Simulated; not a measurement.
# Ta2NS2 MXene monolayer in a perpendicular field, part 2 of 4

Wanted: the out-of-plane response of the Ta2NS2 MXene monolayer. A positive field points along +c.

Plane-wave DFT, PBE-D3(BJ), built-in PAW (set soft_1); PAW set soft_1 (the session's first sound run).

So far. Step 2 (Relaxing the slab): The lattice constant a goes from 3.155 to 3.283 Å.

## 3. Single point, field 0

A sawtooth potential applies the field, turning back in the middle of the vacuum. With the dipole correction the typed value is the field outside the slab. The induced dipole is small, so the SCF threshold is tight.

The cell differs from the one that the last finished run ended in (c 43.244 → 23.456 Å).

input.yaml reads:

```yaml
crystal:
  lattice:
    - [3.2834979118, 0.0, 0.0]
    - [-1.6417489559, 2.8435926049, 0.0]
    - [0.0, 0.0, 23.4562861537]
  atoms:
    - { symbol: S, position: [0.3333333333, 0.6666666667, 0.3836924542] }
    - { symbol: Ta, position: [0.6666666667, 0.3333333333, 0.4514701293] }
    - { symbol: "N", position: [0.0, 0.0, 0.5] }
    - { symbol: Ta, position: [0.3333333333, 0.6666666667, 0.5485298707] }
    - { symbol: S, position: [0.6666666667, 0.3333333333, 0.6163075458] }
kpoints:
  mp_grid: { grid: [18, 18, 1] }
  band_path:
    path: [[0, 0, 0], [0.5, 0, 0], [0.33333333, 0.33333333, 0], [0, 0, 0]]
    npoints: 16
hamiltonian:
  xc: pbe
  dispersion: d3bj
  pseudopotentials: { kind: paw, paw: { folder: soft_1 } }
scf:
  occupations: { method: fermi_dirac, width: 0.05 }
  convergence: { dr2_threshold: 1.0e-10 }
efield:
  axis: 3
  dipole_correction: true
  ramp_position: 0.97
  ramp_width: 0.06
  amplitude: 0
output:
  dos: { projected: true, e_range: [-6, 5] }
  bader: true
  write_potential: true
  write_density: true
  volumetric_format: npy
  elf: true
```

Command:

```
> dft run input.yaml --threads 4 --pin off --max-ram 6144MiB --backend cpu --events-out ev --progress --plain --runs-dir out
```

Numbers of over 12 decimals in the logs are rounded to 6 here.

The log of the run:

```text
[...]
Crystal: 5 atoms, lattice volume = 219.010 Å³
Basis set: ecut = 420 eV, 4363 PW (Γ)
Bands: 27, of which v1, the nominal top of the filled ones, is band 22 counted from 1 (21 counted from 0)
Symmetry: 6 space group operations
k-points: 37 of 324 (time reversal used)
[...]
SCF iter   1: F=—  HF=-22063.733554 eV  |F-HF|=—  |Δ(HF+E_count)|=         —  Δρ=5.40e-2  dr2=8.55e0  ethr=3.10e-3  p=-0.000 e·Å  D=-1.95e-14 V/Å  ΔV_dip=0.00 eV  dr2_dipole=1.28e-8  V_vac-E_F(+/−)=6.26/6.26 eV  ⟨swp⟩=10.2  Hψ=6347  notcnv=0
efield: sawtooth ramp at fractional position 0.9700 (set: `efield.ramp_position`, or a place that a band, a saddle search or an elastic batch's reference lends), width 0.0600; the density the first Hamiltonian is built on has a dipole p = -0.000 e·Å; the dipole correction subtracts the counter field D = -1.95e-14 V/Å, which shifts the + side's vacuum level by +0.00 eV against the − side's; the planar-averaged density in the ramp window peaks in size at 5.3e-7 e/Å³
[...]
SCF iter   2: F=—  HF=-22062.391348 eV  |F-HF|=—  |Δ(HF+E_count)|=    1.34e0  Δρ=4.18e-2  dr2=4.21e0  ethr=3.10e-3  p=0.000 e·Å  D=6.06e-5 V/Å  ΔV_dip=-0.00 eV  dr2_dipole=7.53e-8  V_vac-E_F(+/−)=3.97/3.97 eV  ⟨swp⟩=4.7  Hψ=3036  notcnv=0  defer=10
[...]
SCF iter  10: F=-22061.486660 eV  HF=-22061.486660 eV  |F-HF|=9.82e-11  |Δ(HF+E_count)|=   3.47e-9  Δρ=2.03e-7  dr2=5.38e-11  ethr=1.00e-12  p=0.000 e·Å  D=2.61e-7 V/Å  ΔV_dip=-0.00 eV  dr2_dipole=2.19e-12  V_vac-E_F(+/−)=5.05/5.05 eV  ⟨swp⟩=8.0  Hψ=4032  notcnv=0
SCF 1 converged in 10 iterations: F = -22061.486660 eV  dr2 = 5.38e-11
[...]
NSCF: frozen V_eff on 49 k-points
efield: sawtooth ramp at fractional position 0.9700 (kept from the solve that this one continues, or follows in the run), width 0.0600; the density the first Hamiltonian is built on has a dipole p = 0.000 e·Å; the dipole correction subtracts the counter field D = 2.61e-7 V/Å, which shifts the + side's vacuum level by -0.00 eV against the − side's; the planar-averaged density in the ramp window peaks in size at 6.7e-7 e/Å³
WARN: The output density's exchange-correlation potential varies sharply where the density is thin. Do not read a vacuum level from v_tot or v_xc, or from such a field of the output density. On a cell that repeats whose density bears no net charge and no dipole along the vacuum's axis use v_es (v_loc + v_h of the components); under efield.dipole_correction with no amplitude use v_es + v_field, which holds any externa [...]
SCF converged after 10 iterations
Free energy (F): -22061.486660 eV
[...]
Internal energy: -22061.475368 eV  (E = F + TS)
E sigma→0 (E₀):  -22061.481014 eV
Entropy (-TS):   -0.011292 eV (-2.258 meV/atom)
Fermi energy:    1.605436 eV
Dipole field:    D = -0.000002 V/Å  (p = -0.000002 e·Å, saw-weighted, corrected)
Work function:   Φ+ = 5.0547 eV   Φ− = 5.0547 eV
Levels:          The Fermi level and band energies are counted from a zero that moves with the ramp; work functions are not
[...]
--- Band table (eV; the first three rows and the last of 37) ---
  k-point 0: bands = [... 18 lower, 0.2168, 0.2168, 0.4694, 0.4694, 1.2308, 2.2651, 3.0325, 3.0325, ... 1 higher]
  k-point 1: bands = [... 18 lower, -0.2341, -0.1170, 0.5451, 0.7977, 1.3468, 2.4189, 3.0040, 3.0839, ... 1 higher]
  k-point 2: bands = [... 18 lower, -0.6715, -0.4724, 0.2996, 1.1487, 1.6088, 2.6849, 3.1144, 3.2753, ... 1 higher]
  k-point 36: bands = [... 18 lower, -2.2754, -2.2754, 1.4354, 1.4354, 2.1110, 4.1640, 4.1640, 4.5614, ... 1 higher]
--- Bader charges: 5 sites ---
  site symbol  charge [e]  shift [e]
     0      S     -0.9015     0.0044
     1     Ta      1.8102     0.0072
     2      N     -1.8175     0.0056
     3     Ta      1.8102     0.0072
     4      S     -0.9015     0.0044
  estimated error of the sums over rays = 8.6e-4 e
```

Elapsed: 26 s, on 4 threads of Arm Neoverse V1, shared host; peak memory 0.61 GiB; 100 s of CPU time.

The column dr2 measures how far the density is from self-consistency, as an energy; F and HF (Harris–Foulkes) agree once it is small.

Numbers from this step:

```
work function, upper face : 5.055 eV
dipole along the normal   : -1.99e-6 e·Å
```

Running mean over a fixed 2.8 Å (it still follows the layers) of the planar mean; the ramp of the sawtooth is left out. Electron's electrostatic potential energy less the Fermi level against z:

| z (Å) | electron's electrostatic potential energy less the Fermi level (eV) |
| --- | --- |
| 3 | 5.05 |
| 4 | 5.05 |
| 5 | 5.05 |
| 6 | 5.02 |
| 7 | 4.25 |
| 8 | -0.0496 |
| 9 | -5.28 |
| 10 | -10.8 |
| 11 | -11.9 |
| 12 | -13.1 |
| 13 | -11.3 |
| 14 | -8.56 |
| 15 | -2.05 |
| 16 | 2.55 |
| 17 | 4.92 |
| 18 | 5.05 |
| 19 | 5.05 |
| 20 | 5.05 |

The density of states has structure finer than the step of the table below, so its rows give means over 0.25 eV, whole bins alone (the curve runs from -6 to 1.99 eV). Peaks (eV: height): -5.200: 9.89, -5.060: 7.11, -3.880: 8.09, -2.940: 10.3, -2.640: 5.18, 1.390: 5.70, 1.530: 5.38.

Table of density of states by energy, zero at the Fermi level; means over each step:

energy (eV), density of states (states/eV a cell) and a bar from the least value:
```
    -5.75        0.8 
    -5.50        2.9 #############
    -5.25        4.6 ########################
    -5.00        3.3 ################
    -4.75        1.3 ###
    -4.50        3.4 #################
    -4.25        2.8 ############
    -4.00        3.1 ###############
    -3.75        4.0 ####################
    -3.50        4.1 #####################
    -3.25        4.6 ########################
    -3.00        5.6 ##############################
    -2.75        3.5 #################
    -2.50        2.3 #########
    -2.25        2.1 ########
    -2.00        1.5 #####
    -1.75        1.4 ####
    -1.50        1.4 ####
    -1.25        1.8 #######
    -1.00        0.8 
    -0.75        1.0 ##
    -0.50        1.4 ####
    -0.25        1.3 ###
     0.00        1.5 ####
     0.25        1.3 ###
     0.50        1.3 ###
     0.75        1.8 ######
     1.00        2.8 #############
     1.25        3.8 ###################
     1.50        4.5 ########################
     1.75        2.9 #############
```

Projected DOS per atom over height of the atomic layer and energy from the Fermi level. Layers: S Ta N Ta S from below.

Ten even steps from '_' (0.05 states/eV) to '@' (1.78 states/eV), each cell a mean:
```
__++__++__
__@@::@@__
__**::**__
__--__--__
__::__::__
__::__::__
__::__::__
__..__..__
__..__..__
..::__::..
....__....
::..__..::
==::__::==
%%--..--%%
%%::..::%%
##::__::##
++::__::++
++::__::++
::..__..::
##--..--##
==::__::==
__________
```
Columns: height of the atomic layer (Å) from 9 to 14.5 (not evenly spaced); rows upwards: energy from the Fermi level (eV) from -5.96 to 1.96.

Electronic bands along the path, in eV, zero at the Fermi level:

| point | band 19 | band 20 | band 21 | band 22 | band 23 | band 24 | band 25 | band 26 |
| --- | --- | --- | --- | --- | --- | --- | --- | --- |
| Γ | -1.39 | -1.39 | -1.14 | -1.14 | -0.37 | 0.66 | 1.43 | 1.43 |
| halfway | -2.83 | -2.29 | -2.23 | 0.24 | 0.57 | 1.23 | 2.23 | 2.60 |
| M | -2.94 | -2.62 | -2.42 | 0.93 | 1.65 | 1.75 | 2.71 | 3.14 |
| halfway | -3.59 | -3.28 | -1.49 | 1.00 | 1.15 | 1.80 | 2.89 | 3.07 |
| K | -3.88 | -3.88 | -0.17 | -0.17 | 0.51 | 2.56 | 2.56 | 2.96 |
| halfway | -3.11 | -2.91 | -1.16 | -0.75 | 1.37 | 1.92 | 2.16 | 2.66 |
| Γ | -1.39 | -1.39 | -1.14 | -1.14 | -0.37 | 0.66 | 1.43 | 1.43 |

Electrostatic potential energy in the ca plane at fractional y = 0.333, with atoms of Ta and S within 0.2 Å of it. With pseudopotentials it is smooth inside the atoms' cores, unlike the true potential.

Values in eV, 5 rows by 16 columns, each cell a mean:
```
  7   7   7   7   7   7   5   1 -25 -23  -1  -2 -19  -9   6   7
  7   7   7   7   7   7   6  -1 -38 -35  -1   0 -33 -23   6   7
  7   7   7   7   7   7   5   1 -26 -23  -2  -2 -21 -10   6   7
  7   7   7   7   7   6   3  -2  -3  -3  -5 -11   0   4   6   7
  7   7   7   7   7   6   3  -2  -2  -2  -6 -11   1   5   6   7
```
Columns run along c (16.0 Å, from fractional 0.08 to 0.76 of the cell; values clipped at the 3rd and 97th percentile), rows up along a (3.3 Å). Atoms in or near the plane, at fractional coordinates: Ta at (0.45, 0.67), S at (0.62, 0.67).

ELF in the ca plane at fractional y = 0.333, with atoms of Ta and S within 0.2 Å of it. It is the smooth field of the valence electrons, not physical close to the nuclei.

Values, 5 rows by 16 columns, each cell a mean:
```
0.00 0.00 0.00 0.00 0.05 0.28 0.35 0.55 0.33 0.22 0.53 0.74 0.79 0.27 0.01 0.00
0.00 0.00 0.00 0.00 0.01 0.06 0.25 0.47 0.46 0.26 0.60 0.24 0.89 0.43 0.03 0.00
0.00 0.00 0.00 0.00 0.05 0.28 0.35 0.57 0.33 0.22 0.53 0.73 0.80 0.28 0.01 0.00
0.00 0.00 0.00 0.01 0.26 0.68 0.66 0.23 0.39 0.24 0.25 0.44 0.24 0.03 0.00 0.00
0.00 0.00 0.00 0.01 0.26 0.70 0.67 0.23 0.41 0.23 0.24 0.41 0.21 0.02 0.00 0.00
```
Columns run along c (16.0 Å, from fractional 0.13 to 0.82 of the cell), rows up along a (3.3 Å). Atoms in or near the plane, at fractional coordinates: Ta at (0.45, 0.67), S at (0.62, 0.67).

Valence density in the ca plane at fractional y = 0.333, with atoms of Ta and S within 0.2 Å of it. It is the smooth field of the valence electrons, not physical close to the nuclei.

Ten steps, logarithmic in the rise over the least value, from '0' (0.0 e/Å³) to '9' (4.4 e/Å³), each cell a mean:
```
00000000000000000123445677544444456654210000
00000000000000000112347999754334566665310000
00000000000000000012348999853334566566420000
00000000000000000112347999853334566666420000
00000000000000000123446898644334566665310000
00000000000000001234444555544444455543200000
00000000000000001245554444455555443322100000
00000000000000001245554434455565433321000000
00000000000000001234554444455555444432100000
```
Columns run along c (16.0 Å, from fractional 0.08 to 0.76 of the cell), rows up along a (3.3 Å). Atoms in or near the plane, at fractional coordinates: Ta at (0.45, 0.67), S at (0.62, 0.67).

The work function of the upper face is 5.05 eV.

## 4. Single point, field 0.05 V/Å

input.yaml: that of step 3 with these lines changed.

```diff
@@ -28,6 +28,4 @@
   ramp_width: 0.06
-  amplitude: 0
+  amplitude: 0.05
 output:
-  dos: { projected: true, e_range: [-6, 5] }
-  bader: true
   write_potential: true
@@ -35,2 +33 @@
   volumetric_format: npy
-  elf: true
```

The log of the run:

```text
[...]
Crystal: 5 atoms, lattice volume = 219.010 Å³
Basis set: ecut = 420 eV, 4363 PW (Γ)
Bands: 27, of which v1, the nominal top of the filled ones, is band 22 counted from 1 (21 counted from 0)
Symmetry: 6 space group operations
k-points: 37 of 324 (time reversal used)
[...]
k-point 0: bands = [... 18 lower, 0.2167, 0.2167, 0.4693, 0.4693, 1.2307, 2.2650, 3.0325, 3.0325, ... 1 higher]
  k-point 1: bands = [... 18 lower, -0.2342, -0.1171, 0.5450, 0.7976, 1.3467, 2.4188, 3.0040, 3.0838, ... 1 higher]
  k-point 2: bands = [... 18 lower, -0.6716, -0.4725, 0.2996, 1.1486, 1.6087, 2.6848, 3.1143, 3.2752, ... 1 higher]
  k-point 36: bands = [... 18 lower, -2.2819, -2.2691, 1.4338, 1.4368, 2.1109, 4.1635, 4.1644, 4.5613, ... 1 higher]
[key lines of the parts left out:]
SCF converged after 11 iterations
Free energy (F): -22061.487133 eV
Fermi energy:    1.605348 eV
Dipole field:    D = 0.015628 V/Å  (p = 0.018916 e·Å, saw-weighted, corrected)
```

Elapsed: 11 s, on 4 threads; peak memory 0.58 GiB.

The dipole is 0.0189 e·Å.

## 5. Atoms held, field -0.05 V/Å

input.yaml: that of step 4 with these lines changed.

```diff
@@ -28,3 +28,3 @@
   ramp_width: 0.06
-  amplitude: 0.05
+  amplitude: -0.05
 output:
```

The log of the run:

```text
[...]
Crystal: 5 atoms, lattice volume = 219.010 Å³
Basis set: ecut = 420 eV, 4363 PW (Γ)
Bands: 27, of which v1, the nominal top of the filled ones, is band 22 counted from 1 (21 counted from 0)
Symmetry: 6 space group operations
k-points: 37 of 324 (time reversal used)
[...]
k-point 0: bands = [... 18 lower, 0.2167, 0.2167, 0.4693, 0.4693, 1.2307, 2.2650, 3.0325, 3.0325, ... 1 higher]
  k-point 1: bands = [... 18 lower, -0.2342, -0.1171, 0.5450, 0.7976, 1.3467, 2.4188, 3.0040, 3.0838, ... 1 higher]
  k-point 2: bands = [... 18 lower, -0.6716, -0.4725, 0.2996, 1.1486, 1.6087, 2.6848, 3.1143, 3.2752, ... 1 higher]
  k-point 36: bands = [... 18 lower, -2.2819, -2.2691, 1.4338, 1.4368, 2.1109, 4.1635, 4.1644, 4.5613, ... 1 higher]
[key lines of the parts left out:]
SCF converged after 11 iterations
Free energy (F): -22061.487133 eV
Fermi energy:    1.605348 eV
Dipole field:    D = -0.015629 V/Å  (p = -0.018916 e·Å, saw-weighted, corrected)
```

Wall time 11 s (4 threads); peak memory 0.58 GiB.

The dipole is -0.0189 e·Å.

## 6. Atoms held, field 0.1 V/Å

input.yaml: that of step 5 with these lines changed.

```diff
@@ -26,5 +26,5 @@
   dipole_correction: true
-  ramp_position: 0.97
-  ramp_width: 0.06
-  amplitude: -0.05
+  ramp_position: 0.9467
+  ramp_width: 0.1066
+  amplitude: 0.1
 output:
```

The log of the run:

```text
[...]
Crystal: 5 atoms, lattice volume = 219.010 Å³
Basis set: ecut = 420 eV, 4363 PW (Γ)
Bands: 27, of which v1, the nominal top of the filled ones, is band 22 counted from 1 (21 counted from 0)
Symmetry: 6 space group operations
k-points: 37 of 324 (time reversal used)
[...]
k-point 0: bands = [... 18 lower, 0.2165, 0.2165, 0.4691, 0.4691, 1.2304, 2.2647, 3.0322, 3.0322, ... 1 higher]
  k-point 1: bands = [... 18 lower, -0.2345, -0.1173, 0.5448, 0.7973, 1.3465, 2.4185, 3.0037, 3.0836, ... 1 higher]
  k-point 2: bands = [... 18 lower, -0.6718, -0.4727, 0.2993, 1.1484, 1.6084, 2.6844, 3.1141, 3.2750, ... 1 higher]
  k-point 36: bands = [... 18 lower, -2.2885, -2.2630, 1.4321, 1.4380, 2.1107, 4.1628, 4.1646, 4.5610, ... 1 higher]
[key lines of the parts left out:]
SCF converged after 11 iterations
Free energy (F): -22061.488551 eV
Fermi energy:    1.605082 eV
Dipole field:    D = 0.031258 V/Å  (p = 0.037833 e·Å, saw-weighted, corrected)
```

It took 11 s on 4 threads; peak memory 0.57 GiB; 43 s of CPU time.

The dipole is 0.0378 e·Å.

## 7. Atoms held, field 0.2 V/Å

input.yaml: that of step 6 with these lines changed.

```diff
@@ -28,3 +28,3 @@
   ramp_width: 0.1066
-  amplitude: 0.1
+  amplitude: 0.2
 output:
```

The log of the run:

```text
[...]
Crystal: 5 atoms, lattice volume = 219.010 Å³
Basis set: ecut = 420 eV, 4363 PW (Γ)
Bands: 27, of which v1, the nominal top of the filled ones, is band 22 counted from 1 (21 counted from 0)
Symmetry: 6 space group operations
k-points: 37 of 324 (time reversal used)
[...]
k-point 0: bands = [... 18 lower, 0.2154, 0.2154, 0.4682, 0.4682, 1.2293, 2.2635, 3.0312, 3.0312, ... 1 higher]
  k-point 1: bands = [... 18 lower, -0.2354, -0.1183, 0.5438, 0.7964, 1.3453, 2.4172, 3.0026, 3.0826, ... 1 higher]
  k-point 2: bands = [... 18 lower, -0.6726, -0.4736, 0.2984, 1.1473, 1.6073, 2.6831, 3.1129, 3.2740, ... 1 higher]
  k-point 36: bands = [... 18 lower, -2.3021, -2.2511, 1.4282, 1.4399, 2.1096, 4.1609, 4.1644, 4.5599, ... 1 higher]
[key lines of the parts left out:]
SCF converged after 11 iterations
Free energy (F): -22061.494226 eV
Fermi energy:    1.604015 eV
Dipole field:    D = 0.062522 V/Å  (p = 0.075672 e·Å, saw-weighted, corrected)
```

It took 11 s on 4 threads; peak memory 0.58 GiB; 43 s of CPU time.

The dipole is 0.0757 e·Å.

## 8. Single point, field 0.3 V/Å

input.yaml: that of step 7 with these lines changed.

```diff
@@ -26,6 +26,8 @@
   dipole_correction: true
-  ramp_position: 0.9467
-  ramp_width: 0.1066
-  amplitude: 0.2
+  ramp_position: 0.9436
+  ramp_width: 0.1127
+  amplitude: 0.3
 output:
+  dos: { projected: true, e_range: [-6, 5] }
+  bader: true
   write_potential: true
@@ -33 +35,2 @@
   volumetric_format: npy
+  elf: true
```

The log of the run:

```text
[...]
Crystal: 5 atoms, lattice volume = 219.010 Å³
Basis set: ecut = 420 eV, 4363 PW (Γ)
Bands: 27, of which v1, the nominal top of the filled ones, is band 22 counted from 1 (21 counted from 0)
Symmetry: 6 space group operations
k-points: 37 of 324 (time reversal used)
[...]
k-point 36: bands = [... 18 lower, -2.3161, -2.2396, 1.4238, 1.4414, 2.1080, 4.1586, 4.1638, 4.5582, ... 1 higher]
--- Bader charges: 5 sites ---
  site symbol  charge [e]  shift [e]
     0      S     -0.9146     0.0044
     1     Ta      1.8077     0.0072
     2      N     -1.8175     0.0056
     3     Ta      1.8127     0.0072
     4      S     -0.8883     0.0044
  estimated error of the sums over rays = 8.0e-4 e
[key lines of the parts left out:]
SCF converged after 11 iterations
Free energy (F): -22061.503686 eV
Fermi energy:    1.602470 eV
Dipole field:    D = 0.093796 V/Å  (p = 0.113523 e·Å, saw-weighted, corrected)
```

The job ended after 26 s (4 threads; peak memory 0.59 GiB; 1.7 min of CPU time).

The dipole is 0.114 e·Å.

## 9. Response, atoms held

This step: plane-wave DFT, PBE-D3(BJ), built-in PAW (set soft_1); response to a field along the normal, atoms held; PAW set soft_1.

The dipoles give the slope, and the difference of two potentials shows where the field is screened.

Numbers from this step:

```
equivalent conductor thickness p/(ε₀AE) : 7.332 Å
distance between the outer atoms        : 5.456 Å
```

Table of dipole of the cell by applied field:

| applied field (V/Å) | dipole of the cell (e·Å) |
| --- | --- |
| -0.050 | -0.0189 |
| 0.000 | -2.0e-6 |
| 0.050 | 0.0189 |
| 0.100 | 0.0378 |
| 0.200 | 0.0757 |
| 0.300 | 0.114 |

Local field over the applied field, running mean. From the potentials at -0.05 and 0.05 V/Å; running mean over 2.5 Å. Table of local field over applied field by z:

| z (Å) | local field over applied field |
| --- | --- |
| 4.5 | 0.999 |
| 5.0 | 0.997 |
| 5.5 | 0.992 |
| 6.0 | 0.975 |
| 6.5 | 0.931 |
| 7.0 | 0.833 |
| 7.5 | 0.680 |
| 8.0 | 0.504 |
| 8.5 | 0.323 |
| 9.0 | 0.176 |
| 9.5 | 0.0859 |
| 10.0 | 0.0457 |
| 10.5 | 0.0296 |
| 11.0 | 0.0279 |
| 11.5 | 0.0257 |
| 12.0 | 0.0261 |
| 12.5 | 0.0278 |
| 13.0 | 0.0303 |
| 13.5 | 0.0479 |
| 14.0 | 0.0917 |
| 14.5 | 0.186 |
| 15.0 | 0.339 |
| 15.5 | 0.519 |
| 16.0 | 0.695 |
| 16.5 | 0.844 |
| 17.0 | 0.937 |
| 17.5 | 0.978 |
| 18.0 | 0.993 |
| 18.5 | 0.998 |
| 19.0 | 0.999 |

Electrons, planar mean, per unit field. The induced electron density by z:

| z (Å) | induced electron density (e/Å³ per V/Å) |
| --- | --- |
| 4.10 | 1.1e-6 |
| 4.54 | 3.2e-6 |
| 4.98 | 9.6e-6 |
| 5.28 | 1.9e-5 |
| 5.72 | 5.5e-5 |
| 6.16 | 1.5e-4 |
| 6.60 | 4.0e-4 |
| 7.04 | 9.8e-4 |
| 7.33 | 0.00168 |
| 7.77 | 0.00316 |
| 8.21 | 0.00360 |
| 8.65 | 0.00154 |
| 9.09 | 0.00101 |
| 9.53 | 3.5e-4 |
| 9.82 | -5.5e-4 |
| 10.26 | -4.0e-4 |
| 10.70 | 6.6e-4 |
| 11.14 | 1.9e-4 |
| 11.58 | 9.0e-6 |
| 11.87 | -9.0e-6 |
| 12.31 | -1.9e-4 |
| 12.75 | -6.6e-4 |
| 13.19 | 4.0e-4 |
| 13.63 | 5.5e-4 |
| 13.93 | -3.5e-4 |
| 14.37 | -0.00101 |
| 14.81 | -0.00154 |
| 15.25 | -0.00360 |
| 15.69 | -0.00316 |
| 16.13 | -0.00168 |
| 16.42 | -9.8e-4 |
| 16.86 | -4.0e-4 |
| 17.30 | -1.5e-4 |
| 17.74 | -5.5e-5 |
| 18.18 | -1.9e-5 |
| 18.47 | -9.6e-6 |
| 18.91 | -3.2e-6 |
| 19.35 | -1.1e-6 |

By hand: between -0.05 and 0.05 V/Å the dipole changes by 0.03783 e·Å, a slope of 0.3783 e·Å²/V. A perfect conductor of thickness t has p = ε₀AEt, so t = 180.95 × 0.3783 / 9.337 = 7.33 Å (e/ε₀ = 180.95 V·Å, A in Å²).

The induced dipole is that of a conductor 7.33 Å thick.

[end of part 2 of 4]

[Logs are printed without paths, hosts, clocks, repeated set-up lines and the standing remarks that a program may print on its own settings, such as how far it seeks lower states.]

[Hosts, paths, dates, database ids (printed as entryN), source tags and the programs' standing remarks are cut or masked in the printed files.]

[Maps of the electrostatic potential energy from the program leave out the sawtooth potential of an applied field or a dipole correction, so their vacuum need not be flat; planar profiles and work functions include it.]

[The density of states shown here was stored with 400 of the rows of the run's finer table, so its peaks can read low, often by over a quarter, or be missed, and its means over a window can be off by a tenth or more.]
